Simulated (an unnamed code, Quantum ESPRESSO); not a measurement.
# Lattice dynamics of SiC (Moissanite 3C) in two programs, part 2 of 5

How does SiC (Moissanite 3C) vibrate, and is this structure a minimum?

Quantum ESPRESSO 7.5; DFT LDA, scalar-relativistic, plane waves, PseudoDojo norm-conserving pseudopotentials.

So far. Step 2 (A first look): A gap of 1.3 eV opens on this mesh, so the crystal is taken as an insulator; the start stands at -5.0 GPa. Step 4 (Self-consistent run for the response): The cell stands at -0.016 GPa, close enough for phonons. The relaxed cell has a = 4.325 Å (conventional setting).

### Step 5. Phonons on a q mesh

Linear response treats each wavevector in the unit cell, with no supercell; the 4×4×4 mesh fixes the range of the force constants to be had.

Input file ph.in:

```
phonons
 &inputph
    prefix='x',
    outdir='./tmp',
    fildyn='x.dyn',
    tr2_ph=1.0d-18,
    epsil=.true.,
    ldisp=.true.,
    nq1=4,
    nq2=4,
    nq3=4,
 /
```

The run is started by

```console
$ OMP_NUM_THREADS=1 mpirun -n 8 ph.x -nk 8 -in ph.in > ph.out
```

Numbers of over 12 decimals in the logs are rounded to 6 here.

What it wrote:

```text
[banners, grids, parts of the stress and lines that vanish by symmetry left out]
[banner, memory and clock lines left out]
Program PHONON v.7.5

[...]
Exchange-correlation= PW
                           (   1   4   0   0   0   0   0)
[...]
(   8 q-points):
[...]
kinetic-energy cut-off    =      82.0000  Ry
     charge density cut-off    =     328.0000  Ry
     convergence threshold     =      1.0E-18
[...]
Exchange-correlation= PW
                           (   1   4   0   0   0   0   0)
[...]
q = (   0.0000000   0.0000000   0.0000000 )
     25 Sym.Ops. (with q -> -q+G )
     G cutoff =  555.0506  (  13731 G-vectors)     FFT grid: ( 36, 36, 36)
     number of k points=    72
[...]
Mode symmetry, T_d (-43m)  point group:
[...]
Dielectric constant
[...]
End of electric fields calculation
          Dielectric constant in cartesian axis
          (       6.878386414       0.000000000      -0.000000000 )
          (       0.000000000       6.878386414       0.000000000 )
          (      -0.000000000       0.000000000       6.878386414 )
          Effective charges (d Force / dE) in cartesian axis without acoustic sum rule applied (asr)
           atom    1  Si    Mean Z*:        2.72210
      Ex  (        2.72210       -0.00000        0.00000 )
      Ey  (       -0.00000        2.72210        0.00000 )
      Ez  (       -0.00000        0.00000        2.72210 )
           atom    2  C     Mean Z*:       -2.72356
      Ex  (       -2.72356       -0.00000        0.00000 )
      Ey  (        0.00000       -2.72356        0.00000 )
      Ez  (        0.00000        0.00000       -2.72356 )
          Effective charges Sum: Mean:       -0.00146
[...]
Effective charges (d Force / dE) in cartesian axis with asr applied:
           atom    1  Si    Mean Z*:        2.72283
[...]
atom    2  C     Mean Z*:       -2.72283
[...]
Representation #   1 modes #   1   2   3
[...]
End of self-consistent calculation
     Convergence has been achieved
     Representation #   2 modes #   4   5   6
[...]
End of self-consistent calculation
     Convergence has been achieved
[...]
Dielectric constant in cartesian axis
          (       6.878386414       0.000000000      -0.000000000 )
          (       0.000000000       6.878386414       0.000000000 )
          (      -0.000000000       0.000000000       6.878386414 )
          Effective charges (d Force / dE) in cartesian axis without acoustic sum rule applied (asr)
           atom    1  Si    Mean Z*:        2.72210
      Ex  (        2.72210       -0.00000        0.00000 )
      Ey  (       -0.00000        2.72210        0.00000 )
      Ez  (       -0.00000        0.00000        2.72210 )
           atom    2  C     Mean Z*:       -2.72356
      Ex  (       -2.72356       -0.00000        0.00000 )
      Ey  (        0.00000       -2.72356        0.00000 )
      Ez  (        0.00000        0.00000       -2.72356 )
          Effective charges Sum: Mean:       -0.00146
[...]
Effective charges (d Force / dE) in cartesian axis with asr applied:
           atom    1  Si    Mean Z*:        2.72283
[...]
atom    2  C     Mean Z*:       -2.72283
[...]
Effective charges (d P / du) in cartesian axis
[...]
q = (    0.000000000   0.000000000   0.000000000 )
[...]
freq (    1) =       0.017587 [THz] =       0.586651 [cm-1]
     freq (    2) =       0.017587 [THz] =       0.586651 [cm-1]
     freq (    3) =       0.017587 [THz] =       0.586651 [cm-1]
     freq (    4) =      23.933217 [THz] =     798.326202 [cm-1]
     freq (    5) =      23.933217 [THz] =     798.326202 [cm-1]
     freq (    6) =      23.933217 [THz] =     798.326202 [cm-1]
[...]
Mode symmetry, T_d (-43m)  point group:
     freq (   1-   3) =          0.6  [cm-1]   --> T_2  G_15 P_4   I+R
     freq (   4-   6) =        798.3  [cm-1]   --> T_2  G_15 P_4   I+R
[...]
Mode symmetry, C_3v (3m)   point group:
[...]
Representation #   1 mode #   1
[...]
End of self-consistent calculation
     Convergence has been achieved
     Representation #   2 mode #   2
[...]
End of self-consistent calculation
     Convergence has been achieved
     Representation #   3 modes #   3   4
[...]
Convergence has been achieved
     Representation #   4 modes #   5   6
[...]
Convergence has been achieved
[...]
q = (   -0.250000000   0.250000000  -0.250000000 )
[...]
freq (    1) =       5.902575 [THz] =     196.888702 [cm-1]
     freq (    2) =       5.902575 [THz] =     196.888702 [cm-1]
     freq (    3) =      12.190893 [THz] =     406.644406 [cm-1]
     freq (    4) =      23.528171 [THz] =     784.815321 [cm-1]
     freq (    5) =      23.528171 [THz] =     784.815321 [cm-1]
     freq (    6) =      27.778948 [THz] =     926.605975 [cm-1]
[...]
Mode symmetry, C_3v (3m)   point group:
     freq (   1-   2) =        196.9  [cm-1]   --> E    L_3
     freq (   3-   3) =        406.6  [cm-1]   --> A_1  L_1
     freq (   4-   5) =        784.8  [cm-1]   --> E    L_3
     freq (   6-   6) =        926.6  [cm-1]   --> A_1  L_1
[...]
Mode symmetry, C_3v (3m)   point group:
[...]
Representation #   1 mode #   1
[...]
Convergence has been achieved
     Representation #   2 mode #   2
[...]
Convergence has been achieved
     Representation #   3 modes #   3   4
[...]
Convergence has been achieved
     Representation #   4 modes #   5   6
[...]
Convergence has been achieved
[...]
q = (    0.500000000  -0.500000000   0.500000000 )
[...]
freq (    1) =       7.810656 [THz] =     260.535425 [cm-1]
     freq (    2) =       7.810656 [THz] =     260.535425 [cm-1]
[...]
Mode symmetry, C_3v (3m)   point group:
     freq (   1-   2) =        260.5  [cm-1]   --> E    L_3
     freq (   3-   3) =        615.8  [cm-1]   --> A_1  L_1
     freq (   4-   5) =        773.1  [cm-1]   --> E    L_3
     freq (   6-   6) =        842.0  [cm-1]   --> A_1  L_1
[...]
Mode symmetry, C_2v (mm2)  point group:
[...]
Convergence has been achieved
[...]
Convergence has been achieved
[...]
Convergence has been achieved
[...]
Convergence has been achieved
[...]
q = (    0.000000000   0.500000000   0.000000000 )
[...]
Mode symmetry, C_2v (mm2)  point group:
     freq (   1-   1) =        276.5  [cm-1]   --> B_1  D_3  S_3
     freq (   2-   2) =        276.5  [cm-1]   --> B_2  D_4  S_4
     freq (   3-   3) =        402.1  [cm-1]   --> A_1  D_1  S_1
     freq (   4-   4) =        783.6  [cm-1]   --> B_1  D_3  S_3
     freq (   5-   5) =        783.6  [cm-1]   --> B_2  D_4  S_4
     freq (   6-   6) =        929.7  [cm-1]   --> A_1  D_1  S_1
[...]
Mode symmetry, C_s (m)     point group:
[...]
q = (    0.750000000  -0.250000000   0.750000000 )
[...]
Mode symmetry, C_s (m)     point group:
     freq (   1-   1) =        328.7  [cm-1]   --> A''
     freq (   2-   2) =        405.7  [cm-1]   --> A'
     freq (   3-   3) =        544.4  [cm-1]   --> A'
     freq (   4-   4) =        769.7  [cm-1]   --> A''
     freq (   5-   5) =        777.6  [cm-1]   --> A'
     freq (   6-   6) =        864.5  [cm-1]   --> A'
[...]
Mode symmetry, C_s (m)     point group:
[...]
q = (    0.500000000   0.000000000   0.500000000 )
[...]
Mode symmetry, C_s (m)     point group:
     freq (   1-   1) =        288.8  [cm-1]   --> A''
     freq (   2-   2) =        399.5  [cm-1]   --> A'
     freq (   3-   3) =        489.3  [cm-1]   --> A'
     freq (   4-   4) =        766.1  [cm-1]   --> A''
     freq (   5-   5) =        788.9  [cm-1]   --> A'
     freq (   6-   6) =        882.3  [cm-1]   --> A'
[...]
Mode symmetry, D_2d (-42m) point group:
[...]
Representation #   3 modes #   3   4
[...]
Convergence has been achieved
     Representation #   4 modes #   5   6
[...]
Convergence has been achieved
[...]
q = (    0.000000000  -1.000000000   0.000000000 )
[...]
freq (    5) =      23.056706 [THz] =     769.088925 [cm-1]
     freq (    6) =      24.907447 [THz] =     830.822998 [cm-1]
[...]
Mode symmetry, D_2d (-42m) point group:
     freq (   1-   2) =        366.4  [cm-1]   --> E    X_5  W_3
     freq (   3-   3) =        634.8  [cm-1]   --> B_2  X_3  W_2
     freq (   4-   5) =        769.1  [cm-1]   --> E    X_5  W_3
     freq (   6-   6) =        830.8  [cm-1]   --> A_1  X_1  W_1
[...]
Mode symmetry, S_4 (-4)    point group:
[...]
Convergence has been achieved
[...]
Convergence has been achieved
[...]
Convergence has been achieved
[...]
Convergence has been achieved
     Representation #   5 mode #   5
[...]
End of self-consistent calculation
     Convergence has been achieved
     Representation #   6 mode #   6
[...]
End of self-consistent calculation
     Convergence has been achieved
[...]
q = (   -0.500000000  -1.000000000   0.000000000 )
[...]
freq (    1) =      12.077704 [THz] =     402.868852 [cm-1]
     freq (    2) =      13.914919 [THz] =     464.151740 [cm-1]
     freq (    3) =      16.127649 [THz] =     537.960471 [cm-1]
     freq (    4) =      22.317127 [THz] =     744.419224 [cm-1]
     freq (    5) =      23.401287 [THz] =     780.582905 [cm-1]
     freq (    6) =      25.822751 [THz] =     861.354267 [cm-1]
[...]
Mode symmetry, S_4 (-4)    point group:
     freq (   1-   1) =        402.9  [cm-1]   --> B    W_3
     freq (   2-   2) =        464.2  [cm-1]   --> E*   W_2
     freq (   3-   3) =        538.0  [cm-1]   --> E    W_4
     freq (   4-   4) =        744.4  [cm-1]   --> A    W_1
     freq (   5-   5) =        780.6  [cm-1]   --> E*   W_2
     freq (   6-   6) =        861.4  [cm-1]   --> B    W_3
```

This step gave:

```yaml
miss_of_the_charge_sum_rule: 0.001460 e
largest_acoustic_frequency_at_the_zone_centre_before_the_sum_rule: 0.59 cm⁻¹
highest_optical_zone_centre_mode_no_lo_to_term: 798.3 cm⁻¹
lowest_optical_zone_centre_mode: 798.3 cm⁻¹
mean_high_frequency_dielectric_constant: 6.878
largest_born_charge_in_size_third_of_the_trace: 2.724 e
lowest_mode_on_the_q_mesh_acoustic_ones_at_the_zone_centre_apart: 196.9 cm⁻¹
```

Frequencies (cm⁻¹) at each irreducible wavevector; negative means imaginary. Frequencies by wavevector:

| q (fractions) | star | mode 1 | mode 2 | mode 3 | mode 4 | mode 5 | mode 6 |
| --- | --- | --- | --- | --- | --- | --- | --- |
| 0 0 0 | 1 | 0.59 | 0.59 | 0.59 | 798.3 | 798.3 | 798.3 |
| 0 0 0.25 | 8 | 196.9 | 196.9 | 406.6 | 784.8 | 784.8 | 926.6 |
| 0 0 -0.5 | 4 | 260.5 | 260.5 | 615.8 | 773.1 | 773.1 | 842 |
| 0 0.25 0.25 | 6 | 276.5 | 276.5 | 402.1 | 783.6 | 783.6 | 929.7 |
| 0 0.25 -0.5 | 24 | 328.7 | 405.7 | 544.4 | 769.7 | 777.6 | 864.5 |
| 0 0.25 -0.25 | 12 | 288.8 | 399.5 | 489.3 | 766.1 | 788.9 | 882.3 |
| 0 -0.5 -0.5 | 3 | 366.4 | 366.4 | 634.8 | 769.1 | 769.1 | 830.8 |
| 0.25 -0.5 -0.25 | 6 | 402.9 | 464.1 | 538 | 744.4 | 780.6 | 861.4 |

Born charge (rows field, columns displacement), before the sum rule (e), principal values of the symmetric part by kind of site:

| atom | atoms with these values | low | middle | high | mean |
| --- | --- | --- | --- | --- | --- |
| Si1 | 1 | 2.72 | 2.72 | 2.72 | 2.72 |
| C2 | 1 | -2.72 | -2.72 | -2.72 | -2.72 |

In full for Si1:

```
2.72 0.00 0.00
0.00 2.72 0.00
0.00 0.00 2.72
```

High-frequency dielectric tensor:

```
6.88 0.00 0.00
0.00 6.88 0.00
0.00 0.00 6.88
```

The acoustic modes at Γ come out as far as 0.6 cm⁻¹ from zero, where they should vanish, a small numerical error; the Born charges miss their sum rule by 0.0015 e, which is good.

### Step 6. Force constants in real space

The dynamical matrices of the mesh are Fourier-transformed to force constants in real space, after the long-range dipole part is taken out.

Input file q2r.in:

```
 &input
    fildyn='x.dyn',
    zasr='simple',
    flfrc='x.fc',
 /
```

The run is started by

```console
$ q2r.x < q2r.in > q2r.out
```

What it wrote:

```text
[banners, grids, parts of the stress and lines that vanish by symmetry left out]
[banner, memory and clock lines left out]
Program Q2R v.7.5

  reading grid info from file x.dyn0

  reading force constants from file x.dyn1
 macroscopic fields = T
   6.87839   0.00000  -0.00000
   0.00000   6.87839   0.00000
[...]
na=            1
[...]
na=            2
[...]
0.00000  -2.72356   0.00000
   0.00000   0.00000  -2.72356
  alpha Ewald:    1.692227
  nqs=            1
 q=   0.00000000  0.00000000  0.00000000
  reading force constants from file x.dyn2
  alpha Ewald:    1.692227
  nqs=            8
 q=  -0.25000000  0.25000000 -0.25000000
[...]
reading force constants from file x.dyn7
  alpha Ewald:    1.692227
  nqs=            3
[...]
reading force constants from file x.dyn8
  alpha Ewald:    1.692227
  nqs=            6
[...]
q=   0.00000000 -0.50000000 -1.00000000
 q=   0.00000000  0.50000000 -1.00000000

      q-space grid ok, #points =   64

      fft-check success (sum of imaginary terms < 10^-12)
```

### Step 7. Dispersion

From the force constants any wavevector is cheap; points of the mesh come back as solved, but for the sum rule and, in polar crystals, the LO-TO term at Γ; the rest is interpolation.

Input file matdyn.in:

```
 &input
    asr='simple',
    flfrc='x.fc',
    flfrq='x.freq',
    flvec='x.modes',
    q_in_band_form=.true.,
    q_in_cryst_coord=.true.,
 /
8
  0.0000000   0.0000000   0.0000000  12  ! GAMMA
  0.0000000   0.5000000   0.5000000  12  ! X
 -0.0000000   0.6250000   0.3750000   1  ! U
 -0.3750000   0.3750000  -0.0000000  12  ! K
  0.0000000   0.0000000   0.0000000  12  ! GAMMA
 -0.0000000   0.5000000  -0.0000000  12  ! L
 -0.2500000   0.5000000   0.2500000  12  ! W
  0.0000000   0.5000000   0.5000000   1  ! X
```

The run is started by

```console
$ matdyn.x -in matdyn.in > matdyn.out
```

What it wrote:

```text
[banner, memory and clock lines left out]
Program MATDYN v.7.5

 mass for atomic type   1 not given; uses mass from file x.fc
 mass for atomic type   2 not given; uses mass from file x.fc
```

Numbers from this step:

| Property | Result |
| --- | --- |
| lowest frequency on the path | 0 cm⁻¹ |

Matdyn.x, sum rule simple. Phonon branches along the path, in cm⁻¹:

| point | branch 1 | branch 2 | branch 3 | branch 4 | branch 5 | branch 6 |
| --- | --- | --- | --- | --- | --- | --- |
| Γ | 0 | 0 | 0 | 798 | 798 | 974 |
| halfway | 276 | 276 | 402 | 784 | 784 | 930 |
| X | 366 | 366 | 635 | 769 | 769 | 831 |
| halfway | 364 | 396 | 615 | 764 | 768 | 842 |
| U | 353 | 447 | 569 | 760 | 764 | 863 |
| jump to K | 353 | 447 | 569 | 760 | 764 | 863 |
| halfway | 230 | 323 | 420 | 777 | 796 | 906 |
| Γ | 0 | 0 | 0 | 798 | 798 | 974 |
| halfway | 197 | 197 | 407 | 785 | 785 | 927 |
| L | 260 | 260 | 616 | 773 | 773 | 842 |
| halfway | 328 | 391 | 562 | 767 | 773 | 862 |
| W | 403 | 464 | 538 | 744 | 781 | 861 |
| halfway | 384 | 405 | 598 | 755 | 775 | 848 |
| X | 366 | 366 | 635 | 769 | 769 | 831 |

The phonon branches as a text plot (rows in cm⁻¹):

```
    954 |******                   **********
    913 |      ***              **          ***
    873 |         **     *******               **    ********
    832 |           *****                        ****        ****
    791 |**********          **********************************
    751 |          *************                     ************
    710 |
    670 |
    629 |           ****                         **            **
    589 |          *    **                      *  ***       **
    548 |         *       **                   *      *******
    507 |        *          ***               *
    467 |       *         ***  *             *          ****
    426 |               **   *  *           *          *    **
    386 |      *     ***      *  *                    * *********
    345 |     *  ****  ******  *           *         ***
    304 |       *            ** * *       *         **
    264 |    * *               * * *           ******
    223 |   * *                 * *      *   **
    183 |    *                   * **      **
    142 |  **                     *     * *
    101 |  *                       ****  *
     61 | *                         *** *
     20 |*                           ***
         Γ           X  U|K            Γ         L        W     X
```

All branches are real along the path.

### Step 8. Sums over the zone

Sums over the zone need many more wavevectors than were solved, so the interpolation is sampled on a dense mesh.

Input file matdyn.in:

```
 &input
    asr='simple',
    flfrc='x.fc',
    dos=.true.,
    fldos='x.dos',
    nk1=18,
    nk2=18,
    nk3=18,
    deltaE=1.0,
 /
```

The run is started by

```console
$ matdyn.x -in matdyn.in > matdyn.out
```

What it wrote:

```text
[banner, memory and clock lines left out]
Program MATDYN v.7.5

 mass for atomic type   1 not given; uses mass from file x.fc
 mass for atomic type   2 not given; uses mass from file x.fc
```

This step gave:

| Property | Result |
| --- | --- |
| share of modes beyond 3i cm⁻¹ on the dense interpolated mesh | 0 |
| zero-point energy per atom | 111.4 meV |
| heat capacity at 300 K | 13.40 J/(mol atoms K) |
| vibrational entropy at 300 K | 8.396 J/(mol atoms K) |

The phonon density of states has structure finer than the step of the table below, so its rows give means over 25 cm⁻¹, whole bins alone (the curve runs from 0 to 972 cm⁻¹). Peaks (cm⁻¹: height): total 366.0: 0.0146, 774.0: 0.105, 864.0: 0.0380; C 774.0: 0.0865, 864.0: 0.0347; Si 366.0: 0.0122, 540.0: 0.0121, 774.0: 0.0187, 864.0: 0.0033.

Tetrahedra. Phonon density of states against wavenumber; means over each step; values in 1/cm⁻¹/cell:

| wavenumber (cm⁻¹) | total | C | Si |
| --- | --- | --- | --- |
| 25 | 1.1e-5 | 1.8e-6 | 8.4e-6 |
| 50 | 6.7e-5 | 2.0e-5 | 4.8e-5 |
| 75 | 2.0e-4 | 5.8e-5 | 1.4e-4 |
| 100 | 4.2e-4 | 1.2e-4 | 2.9e-4 |
| 125 | 6.6e-4 | 1.9e-4 | 4.7e-4 |
| 150 | 0.00104 | 2.9e-4 | 7.5e-4 |
| 175 | 0.00151 | 4.2e-4 | 0.00109 |
| 200 | 0.00219 | 5.9e-4 | 0.00160 |
| 225 | 0.00322 | 8.4e-4 | 0.00238 |
| 250 | 0.00522 | 0.00131 | 0.00391 |
| 275 | 0.00831 | 0.00199 | 0.00632 |
| 300 | 0.00937 | 0.00210 | 0.00727 |
| 325 | 0.0106 | 0.00217 | 0.00840 |
| 350 | 0.0126 | 0.00230 | 0.0103 |
| 375 | 0.0117 | 0.00190 | 0.00980 |
| 400 | 0.00772 | 0.00119 | 0.00654 |
| 425 | 0.00716 | 0.00103 | 0.00613 |
| 450 | 0.00618 | 8.6e-4 | 0.00532 |
| 475 | 0.00250 | 4.9e-4 | 0.00201 |
| 500 | 0.00353 | 5.9e-4 | 0.00294 |
| 525 | 0.00664 | 7.1e-4 | 0.00593 |
| 550 | 0.0111 | 6.7e-4 | 0.0105 |
| 575 | 0.00524 | 2.7e-4 | 0.00497 |
| 600 | 0.00237 | 8.3e-5 | 0.00229 |
| 625 | 4.3e-4 | 1.0e-5 | 4.2e-4 |
| 650 | 0 | 0 | 0 |
| 675 | 0 | 0 | 0 |
| 700 | 0 | 0 | 0 |
| 725 | 0 | 0 | 0 |
| 750 | 0.00699 | 0.00638 | 6.2e-4 |
| 775 | 0.0612 | 0.0499 | 0.0113 |
| 800 | 0.0119 | 0.00898 | 0.00292 |
| 825 | 1.3e-4 | 1.3e-4 | 2.8e-6 |
| 850 | 0.00966 | 0.00896 | 7.0e-4 |
| 875 | 0.0187 | 0.0166 | 0.00204 |
| 900 | 0.00559 | 0.00450 | 0.00109 |
| 925 | 0.00348 | 0.00263 | 8.5e-4 |
| 950 | 0.00206 | 0.00149 | 5.7e-4 |

Harmonic thermodynamic functions per atom, summed over the density of states scaled to three modes an atom; melting is ignored. Thermodynamic functions:

| T (K) | F_vib (meV/atom) | S (J/mol-atom/K) | C_V (J/mol-atom/K) |
| --- | --- | --- | --- |
| 0 | 111.4 | 0 | 0 |
| 50 | 111.4 | 0.066 | 0.242 |
| 100 | 111.2 | 0.723 | 2.182 |
| 200 | 108.9 | 4.043 | 8.162 |
| 300 | 102.5 | 8.396 | 13.4 |
| 400 | 91.52 | 12.78 | 16.97 |
| 500 | 76.14 | 16.83 | 19.26 |
| 600 | 56.77 | 20.48 | 20.74 |
| 700 | 33.82 | 23.76 | 21.73 |
| 800 | 7.64 | 26.71 | 22.42 |
| 900 | -21.44 | 29.38 | 22.91 |
| 1000 | -53.17 | 31.81 | 23.27 |

At 300 K the heat capacity has reached 54 % of the Dulong-Petit value.

(Continued in part 3 of 5.)

[Host names and launcher messages were left out of these logs when they were recorded.]

[Logs are printed without paths, hosts, clocks, repeated set-up lines and the standing remarks that a program may print on its own settings, such as how far it seeks lower states.]

[Hosts, paths, dates, database ids (printed as entryN), source tags and the programs' standing remarks are cut or masked in the printed files.]
